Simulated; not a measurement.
## One crystal, many levels of theory: MoSi2N4/MoSi2N4 (MoSi2N4 type bilayer)

Aim: the gap of MoSi2N4/MoSi2N4 (MoSi2N4 type bilayer) at several levels of theory on one structure, with the time that each takes.

Method: density functionals, hybrids and G0W0, plane waves, PAW.

Report form: the programs' logs are mostly left out.

## 1. Set-up

The cell holds 14 atoms: 2 Mo, 8 N and 4 Si. Cell: a = 2.893 Å, b = 2.893 Å, c = 57.900 Å, α = 90.0°, β = 90.0°, γ = 120.0°. Regions: layer 1 (MoSi2N4), 7 atoms (1 Mo, 4 N and 2 Si); layer 2 (MoSi2N4), 7 atoms (1 Mo, 4 N and 2 Si). Vacuum lies along c.

Coordinates:

```cif
data_structure
_symmetry_space_group_name_H-M 'P 1'
_symmetry_Int_Tables_number 1
_cell_length_a 2.8930
_cell_length_b 2.8930
_cell_length_c 57.9000
_cell_angle_alpha 90.000
_cell_angle_beta 90.000
_cell_angle_gamma 120.000
_cell_volume 419.67
loop_
_atom_site_label
_atom_site_type_symbol
_atom_site_fract_x
_atom_site_fract_y
_atom_site_fract_z
_atom_site_occupancy
Mo1 Mo 0.00000 0.00000 0.41048 1
N2 N 0.33333 0.66667 0.43195 1
N3 N 0.33333 0.66667 0.38900 1
Si4 Si 0.33333 0.66667 0.46199 1
Si5 Si 0.33333 0.66667 0.35895 1
N6 N 0.66667 0.33333 0.47078 1
N7 N 0.66667 0.33333 0.35013 1
Mo8 Mo 0.00000 0.00000 0.58952 1
N9 N 0.33333 0.66667 0.61100 1
N10 N 0.33333 0.66667 0.56805 1
Si11 Si 0.33333 0.66667 0.64105 1
Si12 Si 0.33333 0.66667 0.53801 1
N13 N 0.66667 0.33333 0.64987 1
N14 N 0.66667 0.33333 0.52922 1
```

The structure was relaxed with PBE-D3(BJ). In the band run's own cell and settings the largest force is 0.13 eV/Å. The runs that relaxed it are not among those shown. The Coulomb interaction is cut off across the vacuum.

The logs state that the PAW files were generated under PBE.

## 2. PBE on the 9×9×1 mesh

Levels along a band path and on the mesh show where this functional puts the band edges.

This step: DFT, PBE, plane waves, PAW; PAW set soft_1.

Contents of input.yaml:

```yaml
crystal:
  lattice:
    - [2.8930144177, 0.0, 0.0]
    - [-1.4465072088, 2.5054239792, 0.0]
    - [0.0, 0.0, 57.9]
  atoms:
    - { symbol: Mo, position: [0.0, 0.0, 0.4104804936] }
    - { symbol: "N", position: [0.3333333333, 0.6666666667, 0.4319520247] }
    - { symbol: "N", position: [0.3333333333, 0.6666666667, 0.3890019749] }
    - { symbol: Si, position: [0.3333333333, 0.6666666667, 0.4619885964] }
    - { symbol: Si, position: [0.3333333333, 0.6666666667, 0.3589549054] }
    - { symbol: "N", position: [0.6666666667, 0.3333333333, 0.4707827309] }
    - { symbol: "N", position: [0.6666666667, 0.3333333333, 0.3501284131] }
    - { symbol: Mo, position: [0.0, 0.0, 0.5895195064] }
    - { symbol: "N", position: [0.3333333333, 0.6666666667, 0.6109980251] }
    - { symbol: "N", position: [0.3333333333, 0.6666666667, 0.5680479753] }
    - { symbol: Si, position: [0.3333333333, 0.6666666667, 0.6410450946] }
    - { symbol: Si, position: [0.3333333333, 0.6666666667, 0.5380114036] }
    - { symbol: "N", position: [0.6666666667, 0.3333333333, 0.6498715869] }
    - { symbol: "N", position: [0.6666666667, 0.3333333333, 0.5292172691] }
  periodic: [true, true, false]
kpoints:
  mp_grid: { grid: [9, 9, 1] }
  band_path:
    path:
      - [0, 0, 0]
      - [0.5, 0, 0]
      - [0.3333333333333, 0.3333333333333, 0]
      - [0, 0, 0]
    npoints: 10
hamiltonian:
  xc: pbe
  pseudopotentials: { kind: paw, paw: { folder: soft_1 } }
scf:
  occupations: { method: fermi_dirac, width: 0.02 }
  n_extra_bands: 8
output:
  eigenvalues: true
  forces: true
  stress: true
  write_density: true
  write_potential: true
  elf: true
  volumetric_format: npy
```

The run is started by

```sh
$ dft run input.yaml --threads 8 --pin off --max-ram 17510MiB --backend cpu --events-out ev --progress --plain --runs-dir out
```

Elapsed: 11 s, on 8 threads of Arm Neoverse V2, shared host; peak memory 1.5 GiB.

This step gave:

* filled bands: 42
* gap: 1.752 eV
* valence top at: Γ
* conduction bottom at: K
* least direct gap: 2.092 eV
* cell height: 57.9 Å
* thickness between outer atoms: 17.36 Å
* ionisation potential (top face): 5.348 eV
* electron affinity (top face): 3.596 eV

Over mesh and path the gap is 1.752 eV, from k = Γ to k = (0.333, 0.333, 0.000). The least direct gap found is 2.092 eV, at k = (0.333, 0.333, 0.000). The program's warnings for this run: xc potential rough in thin density.

## 3. PBE+SOC on the 9×9×1 mesh

This run has two-component orbitals with spin-orbit coupling.

This step: DFT, PBE with spin-orbit coupling, plane waves, PAW; PAW set soft_1.

Edit input.yaml of step 2 so:

```diff
@@ -24,14 +24,13 @@
   band_path:
-    path:
-      - [0, 0, 0]
-      - [0.5, 0, 0]
-      - [0.3333333333333, 0.3333333333333, 0]
-      - [0, 0, 0]
-    npoints: 10
+    path: [[0.0, 0.0, 0.0], [0.5, 0.0, 0.0], [0.3333333333, 0.3333333333, 0.0]]
+    npoints: 1
 hamiltonian:
   xc: pbe
-  pseudopotentials: { kind: paw, paw: { folder: soft_1 } }
+  pseudopotentials: { kind: paw_fr, paw: { folder: soft_1 } }
 scf:
-  occupations: { method: fermi_dirac, width: 0.02 }
-  n_extra_bands: 8
+  occupations: { method: fixed }
+  n_extra_bands: 16
+magnetization:
+  noncollinear: true
+  spin_orbit: true
 output:
@@ -40,5 +39 @@
   stress: true
-  write_density: true
-  write_potential: true
-  elf: true
-  volumetric_format: npy
```

Elapsed: 53 s, on 8 threads; peak memory 6.1 GiB.

Numbers from this step:

```yaml
gap: 1.749 eV
valence_top_at: Γ
conduction_bottom_at: K
least_direct_gap: 2.025 eV
cell_height: 57.9 Å
thickness_between_outer_atoms: 17.36 Å
ionisation_potential_top_face: 5.348 eV
electron_affinity_top_face: 3.598 eV
```

Over mesh and listed points the gap is 1.749 eV, from k = Γ to k = (0.333, 0.333, 0.000). The least direct gap found is 2.025 eV, at k = (0.333, 0.333, 0.000). PBE+SOC against PBE: 1.749 − 1.752 = −0.003 eV, with the same mesh, set of files (read in its fully relativistic form for the spin-orbit run) and cutoff, and both edges at the same k points. The spin-orbit run sees mesh and listed points alone, so its gap is an upper bound: the coupling can move an edge off these points, the more so as this crystal has no centre of inversion, and the change over the zone, its sign included where it is small, is not known.

## 4. HSE06 on the 6×6×1 mesh

HSE06 mixes in a quarter of exact exchange at short range.

This step: DFT, HSE06, plane waves, PAW; PAW set soft_1.

Edit input.yaml of step 3 so:

```diff
@@ -22,3 +22,3 @@
 kpoints:
-  mp_grid: { grid: [9, 9, 1] }
+  mp_grid: { grid: [6, 6, 1] }
   band_path:
@@ -27,13 +27,8 @@
 hamiltonian:
-  xc: pbe
-  pseudopotentials: { kind: paw_fr, paw: { folder: soft_1 } }
+  xc: hse06
+  pseudopotentials: { kind: paw, paw: { folder: soft_1 } }
 scf:
   occupations: { method: fixed }
-  n_extra_bands: 16
-magnetization:
-  noncollinear: true
-  spin_orbit: true
+  n_extra_bands: 8
 output:
   eigenvalues: true
-  forces: true
-  stress: true
```

Elapsed: 70 s, on 8 threads; peak memory 6.9 GiB; 8.4 min of CPU time.

Numbers from this step:

```yaml
gap: 2.315 eV
valence_top_at: Γ
conduction_bottom_at: K
least_direct_gap: 2.590 eV
ionisation_potential_top_face: 5.945 eV
electron_affinity_top_face: 3.630 eV
exact_exchange_fraction: 0.25
```

Over mesh and listed points the gap is 2.315 eV, from k = Γ to k = (0.333, 0.333, 0.000). The least direct gap found is 2.590 eV, at k = (0.333, 0.333, 0.000). HSE06 against PBE: 2.315 − 1.752 = +0.563 eV. The runs also differ in mesh (9×9×1 and 6×6×1), so how much of this comes from the functional alone is not known. The program's warnings for this run: metallic iterate.

## 5. G0W0@PBE, 6×6×1 mesh, 388 empty bands, screening to 55 eV, PAW set soft_1 files

G0W0 replaces the xc potential by a self-energy built once from the orbitals of the start. Levels are corrected in the window of bands that the input names, at points of the mesh.

This step: G0W0 on PBE, plane waves, PAW; PAW set soft_1.

Edit input.yaml of step 4 so:

```diff
@@ -23,7 +23,4 @@
   mp_grid: { grid: [6, 6, 1] }
-  band_path:
-    path: [[0.0, 0.0, 0.0], [0.5, 0.0, 0.0], [0.3333333333, 0.3333333333, 0.0]]
-    npoints: 1
 hamiltonian:
-  xc: hse06
+  xc: pbe
   pseudopotentials: { kind: paw, paw: { folder: soft_1 } }
@@ -31,4 +28,8 @@
   occupations: { method: fixed }
-  n_extra_bands: 8
-output:
-  eigenvalues: true
+  convergence: { dr2_threshold: 1.0e-10 }
+gw:
+  n_empty_bands: 388
+  ecut_chi: 55.0
+  qp_bands: [v4, c4]
+  qp_kpoints: band_edges
+  screening: { model: contour_deformation }
```

The job ended after 3.4 min (8 threads; peak memory 7.7 GiB).

Numbers from this step:

- bands summed: 430
- plane waves in the screening matrix: 389
- G0W0 gap over the corrected points: 2.528 eV
- k of the valence top: 0, 0, 0
- k of the conduction bottom: 0.3333, 0.3333, 0
- starting gap on the mesh: 1.752 eV
- Z at the valence top: 0.7615
- Z at the conduction bottom: 0.7565
- least direct G0W0 gap over the corrected points: 2.824 eV

Over 6 of 7 irreducible mesh points the G0W0 gap is 2.528 eV, from k = Γ to k = (0.333, 0.333, 0.000). The PBE gap of this run on the mesh is 1.752 eV. The two states that bound the G0W0 gap lie that far apart at the start, so the correction of the gap is 2.528 − 1.752 = +0.776 eV.

## 6. All levels together

Each gap is the least one over the points named; times are wall times on shared hosts, not benchmarks. A G0W0 time includes the run's own self-consistent start. Runs with listed points see these and the mesh alone, so an edge that moves elsewhere is missed. Rows marked * are further runs, not shown as steps, whose inputs differ from the G0W0 step on the same start in the columns given; solver thresholds can differ too.

| level | mesh | files, cutoff | bands summed, screening | points | gap (eV) | valence top | conduction bottom | least direct gap (eV) | time |
| --- | --- | --- | --- | --- | --- | --- | --- | --- | --- |
| PBE | 9×9×1 | soft_1 PAW, 420 eV | - | mesh and path | 1.752 | Γ | (0.333, 0.333, 0.000) | 2.092 | 11 s |
| PBE+SOC | 9×9×1 | soft_1 PAW, 420 eV | - | mesh and listed points | 1.749 | Γ | (0.333, 0.333, 0.000) | 2.025 | 53 s |
| HSE06 | 6×6×1 | soft_1 PAW, 420 eV | - | mesh and listed points | 2.315 | Γ | (0.333, 0.333, 0.000) | 2.590 | 70 s |
| G0W0@PBE* | 6×6×1 | soft_1 PAW, 420 eV | 198, 30 eV | 6 of 7 irreducible mesh points | 2.588 | Γ | (0.333, 0.333, 0.000) | 2.848 | 58 s |
| G0W0@PBE | 6×6×1 | soft_1 PAW, 420 eV | 430, 55 eV | 6 of 7 irreducible mesh points | 2.528 | Γ | (0.333, 0.333, 0.000) | 2.824 | 3.4 min |

## 7. What came out

| Property | Result |
| --- | --- |
| PBE, over mesh and path | 1.752 eV |
| PBE+SOC, over mesh and listed points | 1.749 eV |
| HSE06, over mesh and listed points | 2.315 eV |
| G0W0@PBE (430 bands, 6×6×1), over 6 of 7 irreducible mesh points | 2.528 eV |
| known limits | finite bands, screening cutoff and k mesh; no spin-orbit coupling in G0W0; screening cutoff under 40 eV in some runs |

The rows run from 1.749 eV (PBE+SOC) to 2.588 eV (G0W0@PBE (198 bands, 6×6×1)). They differ in mesh, bands and screening cutoff of G0W0 and the points over which the gap was sought as well as in level, so only pairs that share these are like for like. PBE+SOC against PBE: 1.749 − 1.752 = −0.003 eV, with the same mesh, set of files (read in its fully relativistic form for the spin-orbit run) and cutoff, and both edges at the same k points. The spin-orbit run sees mesh and listed points alone, so its gap is an upper bound: the coupling can move an edge off these points, the more so as this crystal has no centre of inversion, and the change over the zone, its sign included where it is small, is not known. G0W0@PBE (430 bands, 6×6×1) moves the gap of its own start on the mesh by 2.528 − 1.752 = +0.776 eV, between the same two levels. Both edges that PBE shows over mesh and path lie at k points where levels were corrected. Levels at other points were not corrected, so a lower G0W0 gap elsewhere in the zone is not ruled out. What spin-orbit coupling does to the G0W0 levels was not computed, so no sum with the G0W0 gap is formed. For G0W0@PBE: from 198 bands and 30 eV to 430 bands and 55 eV the gap moves by 2.528 − 2.588 = −0.060 eV; bands and screening cutoff rise together, so their parts are not told apart. Two runs can't test a law of convergence, so the limit is not known. The G0W0 runs are scalar-relativistic. No pair of G0W0 runs that differ in the mesh alone is shown (6×6×1 is a supercell whose nearest images lie 17 Å apart), so the error from the mesh is not known here. G0W0 is shown with one set of atomic data (soft_1 PAW), so the error from the files is not known here. A screening cutoff under 40 eV is crude: G0W0@PBE with 198 bands at 30 eV.

[Paths, hosts, dates, memory and timing lines, banners, echoed tables and standing remarks are left out of the program output.]

[Logs are printed without paths, hosts, clocks, repeated set-up lines and the standing remarks that a program may print on its own settings, such as how far it seeks lower states.]

[Runs of the session that timed out or met a known fault of the program may be left out.]

[Cells called generated may have been cut or substituted from an entry of the Crystallography Open Database or the Materials Project.]

[Hosts, paths, dates, database ids (printed as entryN), source tags and the programs' standing remarks are cut or masked in the printed files.]
